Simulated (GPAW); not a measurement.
# A Pb chain with one Mn atom in line: transmission at several levels, part 3 of 3

Wanted: the zero-bias transmission of a Pb chain with one Mn atom in line on a ladder of levels, with run times.

GPAW 26.7.0; GPAW LCAO, PAW setups; Landauer transmission from Green's functions with principal layers (ASE), zero bias.

So far, conductance (G₀): step 2 (GPAW, dzp, PBE, GPAW) 1.36; step 3 (basis szp(dzp), PBE, GPAW) 1.29; step 4 (basis sz(dzp), PBE, GPAW) 1.41; step 5 (RPBE) 1.06; step 8 (broadening 0.001 eV, other threshold, other broadening, PBE, GPAW) 1.34.

### 9. A second varied run

A last run, with other settings again.

run.py reads:

```python
import json
import numpy as np
from ase import Atoms
from ase.transport.calculators import TransportCalculator
from gpaw import GPAW, FermiDirac
from gpaw.lcao.tools import get_lcao_hamiltonian
from scipy.linalg import eigh

# The junction with lead layers at both ends, along the third cell vector
device = Atoms(
    ['Pb', 'Pb', 'Pb', 'Pb', 'Pb', 'Mn', 'Pb', 'Pb', 'Pb', 'Pb', 'Pb'],
    positions=[
        [4.50000, 4.50000, 1.45000],
        [4.50000, 4.50000, 4.35000],
        [4.50000, 4.50000, 7.25000],
        [4.50000, 4.50000, 10.15000],
        [4.50000, 4.50000, 13.05000],
        [4.50000, 4.50000, 15.67980],
        [4.50000, 4.50000, 18.30960],
        [4.50000, 4.50000, 21.20960],
        [4.50000, 4.50000, 24.10960],
        [4.50000, 4.50000, 27.00960],
        [4.50000, 4.50000, 29.90960]],
    cell=[[9.0, 0.0, 0.0], [0.0, 9.0, 0.0], [0.0, 0.0, 31.3596]],
    pbc=True,
    magmoms=[0.0, 0.0, 0.0, 0.0, 0.0, 4.0, 0.0, 0.0, 0.0, 0.0, 0.0])

# One principal layer of the lead: the first 3 atoms of the device
lead = Atoms(
    ['Pb', 'Pb', 'Pb'],
    positions=[
        [4.50000, 4.50000, 1.45000],
        [4.50000, 4.50000, 4.35000],
        [4.50000, 4.50000, 7.25000]],
    cell=[[9.0, 0.0, 0.0], [0.0, 9.0, 0.0], [0.0, 0.0, 8.7]],
    pbc=True,
    magmoms=[0.0, 0.0, 0.0])

settings = dict(mode='lcao', basis='dzp', xc='PBE', h=0.18,
                occupations=FermiDirac(0.1), maxiter=60,
                mixer=dict(beta=0.05, nmaxold=8, weight=100.0),
                convergence=dict(density=0.0001))
energies = np.arange(-3, 3 + 1e-9, 0.075)
eta = 0.0001
n1, n2 = 1, 1
# k and -k transmit alike, so half of the mesh across the current serves
mesh = [(i, j) for i in range(n1) for j in range(n2) if (i, j) <= (-i % n1, -j % n2)]
weights = np.array([1 if (i, j) == (-i % n1, -j % n2) else 2 for i, j in mesh]) / (n1 * n2)


def ground_state(atoms, size, txt):
    atoms.calc = GPAW(kpts={'size': size, 'gamma': True}, symmetry={'tolerance': 1e-3}, txt=txt, **settings)
    atoms.get_potential_energy()
    return atoms.calc.get_fermi_level()


def blocks(atoms, fermi, points, nz, cells):
    """H - E_F S and S between cell 0 and the cells above it, at each point across the current."""
    kz = np.arange(nz) / nz
    calc = atoms.calc.fixed_density(kpts=[(*k, z) for k in points for z in kz], symmetry='off', txt=None)
    H, S = get_lcao_hamiltonian(calc)
    H = (H - fermi * S).reshape(len(H), len(points), nz, *S.shape[1:])
    S = S.reshape(H.shape[1:])
    phases = [np.exp(-2j * np.pi * kz * R) / nz for R in cells]
    return [(np.einsum('skzij,z->ksij', H, p), np.einsum('kzij,z->kij', S, p)) for p in phases]


def pair(a, b):
    return np.block([[a, b], [b.T.conj(), a]])


def count_channels(h, s, cells, nk=240):
    """Half the number of times that the lead's bands cross each energy, unfolded to its shortest repeat."""
    b = len(h) // cells
    bands = []
    for k in (np.arange(nk + 1) + 0.5) / nk:
        hk, sk = h[:b, :b].copy(), s[:b, :b].copy()
        for R in range(1, cells):
            phase, block = np.exp(2j * np.pi * k * R), slice(R * b, (R + 1) * b)
            hk += h[:b, block] * phase + (h[:b, block] * phase).T.conj()
            sk += s[:b, block] * phase + (s[:b, block] * phase).T.conj()
        w, u = eigh(sk)
        x = u[:, w > 1e-5] / w[w > 1e-5]**0.5  # drop near-dependent combinations
        bands.append(np.r_[eigh(x.T.conj() @ hk @ x, eigvals_only=True), [1e9] * (w <= 1e-5).sum()])
    below = np.array(bands)[:, :, None] < energies
    return (below[1:] != below[:-1]).sum((0, 1)) / 2


fermi_lead = ground_state(lead, (1, 1, 1), 'lead.txt')
fermi_device = ground_state(device, (1, 1, 3), 'device.txt')
T, channels, eigen, tail, misfit, shifts = [], [], [], 0.0, 0.0, []
for first in range(0, len(mesh), 459):
    points = [(i / n1, j / n2) for i, j in mesh[first:first + 459]]
    (H0k, S0k), (H1k, S1k), (H2k, _) = blocks(lead, fermi_lead, points, 5, range(3))
    [(Hk, Sk)] = blocks(device, fermi_device, points, 2, [0])
    tail = max(tail, abs(H2k).max())
    for H0, S0, H1, S1, H, S in zip(H0k, S0k, H1k, S1k, Hk, Sk):
        n = len(S0)
        # Shift the lead onto the potential of the device's first layer
        shift = ((H[:, 0, 0] - H0[:, 0, 0]) / S0[0, 0]).real.mean()
        shifts.append(shift)
        misfit = max(misfit, abs(H[:, :n, :n] - H0 - shift * S0).max())
        Tk, Ck, Ek = [], [], []
        for s in range(len(H)):
            t = s % len(H0)  # a lead without moments serves both spins
            h1, s1 = pair(H0[t] + shift * S0, H1[t] + shift * S1), pair(S0, S1)
            leads = dict(h1=h1, s1=s1, energies=energies, eta=eta, eta1=eta, eta2=eta)
            calc = TransportCalculator(h=H[s], s=S, eigenchannels=3, **leads)
            Tk.append(calc.get_transmission())
            Ek.append(np.sort(calc.eigenchannels_ne, axis=0)[::-1])
            Ck.append(count_channels(h1, s1, 6))
        T.append(Tk)
        channels.append(Ck)
        eigen.append(Ek)
T, channels = np.array(T), np.array(channels)
mean, open_channels = np.einsum('kse,k->se', T, weights), np.einsum('kse,k->se', channels, weights)

print(f'basis functions: device {len(S)}, principal layer {n}')
print(f'Fermi level: lead {fermi_lead:.4f} eV, device {fermi_device:.4f} eV; lead shifted by {np.mean(shifts):.4f} eV')
print(f'largest coupling past the next layer {tail:.2e} eV, largest misfit of the first layer {misfit:.3f} eV')
print('  E-E_F (eV)   ' + 'T up        T down      channels up  channels down')
for e, t, c in zip(energies, mean.T, open_channels.T):
    print(f'{e:10.3f}  ', *[f'{x:11.4e}' for x in t], *[f'{x:9.4f}' for x in c])

kT = 8.617333e-5 * 200
fine = np.linspace(energies[0], energies[-1], 4001)
both = np.exp(np.interp(fine, energies, np.log(np.maximum(mean.sum(0) * 2 / len(mean), 1e-30))))
fermi = lambda mu: 1 / (1 + np.exp(np.clip((fine - mu) / kT, -200, 200)))
slope = fermi(0) * (1 - fermi(0)) / kT
G = np.trapezoid(both * slope, fine) / 2
seebeck = -np.trapezoid(both * slope * fine, fine) / (2 * G * 200) * 1e6
print(f'conductance at 200 K: {G:.5g} G0 a cell; thermopower {seebeck:.4g} uV/K')
bias = [0.1, 0.2, 0.5, 1.0, 1.5, 2.0]
current = [38.74 * np.trapezoid(both * (fermi(V / 2) - fermi(-V / 2)), fine) for V in bias]
for V, I in zip(bias, current):
    print(f'current from the zero-bias T(E) at {V} V: {I:.5g} uA')
zero = abs(energies).argmin()
json.dump(dict(energies=energies.tolist(), T=mean.tolist(), channels=open_channels.tolist(), G=G, seebeck=seebeck,
               bias=bias, current=current, tail=tail, misfit=misfit, shift=np.mean(shifts), n_device=len(S), n_lead=n,
               fermi=[fermi_lead, fermi_device], energy=device.get_potential_energy(),
               moments=device.get_magnetic_moments().tolist(), mesh=mesh, weights=weights.tolist(),
               T_k=T[:, :, zero].tolist(), eigen=np.array(eigen[0]).tolist()), open('result.json', 'w'))
```

Run with:

```
$ OMP_NUM_THREADS=1 OPENBLAS_NUM_THREADS=1 python run.py
```

The program printed:

```text
basis functions: device 259, principal layer 69
Fermi level: lead -1.5364 eV, device -2.5282 eV; lead shifted by 0.8366 eV
largest coupling past the next layer 2.75e-08 eV, largest misfit of the first layer 0.162 eV
  E-E_F (eV)   T up        T down      channels up  channels down
    -3.000    3.5018e-07  5.8511e-12    0.0000    0.0000
    -2.925    8.8909e-10  1.2571e-11    0.0000    0.0000
    -2.850    3.8582e-10  2.9923e-11    0.0000    0.0000
    -2.775    3.0712e-10  8.1765e-11    0.0000    0.0000
    -2.700    3.3001e-10  2.7217e-10    0.0000    0.0000
    -2.625    4.3923e-10  1.2375e-09    0.0000    0.0000
    -2.550    6.9855e-10  1.0150e-08    0.0000    0.0000
    -2.475    1.1110e-09  4.9581e-07    0.0000    0.0000
    -2.400    6.8244e-03  2.3578e-01    1.0000    1.0000
    -2.325    6.7429e-01  9.5900e-01    1.0000    1.0000
    -2.250    9.2109e-01  9.9644e-01    1.0000    1.0000
    -2.175    9.5674e-01  9.6448e-01    1.0000    1.0000
    -2.100    9.6342e-01  9.2371e-01    1.0000    1.0000
    -2.025    9.6354e-01  8.8572e-01    1.0000    1.0000
    -1.950    9.6173e-01  8.5266e-01    1.0000    1.0000
    -1.875    9.5938e-01  8.2438e-01    1.0000    1.0000
[...]
2.475    1.7274e+00  1.6444e+00    3.0000    3.0000
     2.550    1.6689e+00  1.5138e+00    3.0000    3.0000
     2.625    1.6140e+00  1.4495e+00    3.0000    3.0000
     2.700    1.5258e+00  1.4777e+00    3.0000    3.0000
     2.775    1.1712e+00  1.6218e+00    3.0000    3.0000
     2.850    8.5890e-01  5.9684e-01    1.0000    1.0000
     2.925    8.6035e-01  6.0163e-01    1.0000    1.0000
     3.000    8.6212e-01  6.0646e-01    1.0000    1.0000
conductance at 200 K: 1.3763 G0 a cell; thermopower -5.25 uV/K
current from the zero-bias T(E) at 0.1 V: 10.695 uA
current from the zero-bias T(E) at 0.2 V: 21.559 uA
current from the zero-bias T(E) at 0.5 V: 56.521 uA
current from the zero-bias T(E) at 1.0 V: 124.83 uA
current from the zero-bias T(E) at 1.5 V: 196.13 uA
current from the zero-bias T(E) at 2.0 V: 252.16 uA
```

The job ended after 3.4 min (1 thread of Intel Xeon Platinum 8488C (Sapphire Rapids), shared host; peak memory 1.9 GiB).

The run finished. A setting was moved off its sound value on purpose, so it serves as a test and not as the result.

The fault put into the input: one k-point along the lead (lead_nz = 1).

The two runs compared:

| quantity | this run | sound run | difference |
| --- | --- | --- | --- |
| conductance (G₀) | 1.3763 | 1.3553 | 0.0211 |
| thermopower (μV/K) | -5.2496 | -5.3056 | 0.0560 |
| largest coupling past the next principal layer (eV) | 2.748e-8 | 2.756e-8 | -7.8e-11 |
| largest misfit of the first principal layer (eV) | 0.16235 | 0.087157 | 0.0752 |
| shift that aligns the lead (eV) | 0.83656 | 0.0055005 | 0.831 |
| transmission at the Fermi level, spin up | 1.7014 | 1.6291 | 0.0723 |
| transmission at the Fermi level, spin down | 1.0356 | 1.0635 | -0.0279 |

The two runs differ clearly in the shift that aligns the lead: 0.837 eV against 0.00550 eV.

### 10. Summary of results

```yaml
conductance: 1.36 G₀
transmission_at_the_fermi_level_mean_of_the_spins: 1.35
thermopower: -5.31 μV/K
```

In the dzp basis the junction conducts 1.36 G₀ at 200 K, with T = 1.35 as the mean of the two spins at the Fermi level; the sz basis reaches that conductance within 10 %. The negative thermopower says that the thermally weighted transmission is larger above the Fermi level, as for electron-like transport. The current is spin polarised: 21 % at the Fermi level, counted as (up - down)/(up + down). Measured against the first run (dzp), the nearest curve is that of dzp-RPBE (r.m.s. 0.21) and the farthest that of sz (0.31). Over the compared runs wall time goes from 117 s (sz) to 212 s (dzp-RPBE), on a shared host. The geometry was built from estimated bond lengths and not relaxed, so the numbers describe this model structure. Spin-orbit coupling is left out, which matters for the heavy atoms here. An evenly spaced straight chain is an idealisation: free chains tend to dimerise, zigzag or, where a band edge lies near the Fermi level, turn magnetic. The currents use the zero-bias T(E) throughout, which holds only while the bias is small against the distance to the nearest feature. One magnetic start was tried; another order may lie lower. The energy step is wider than the thermal energy, so the conductance and thermopower rest on interpolation of T(E).

[Logs are printed without paths, hosts, clocks, repeated set-up lines and the standing remarks that a program may print on its own settings, such as how far it seeks lower states.]

[Hosts, paths, dates, database ids (printed as entryN), source tags and the programs' standing remarks are cut or masked in the printed files.]
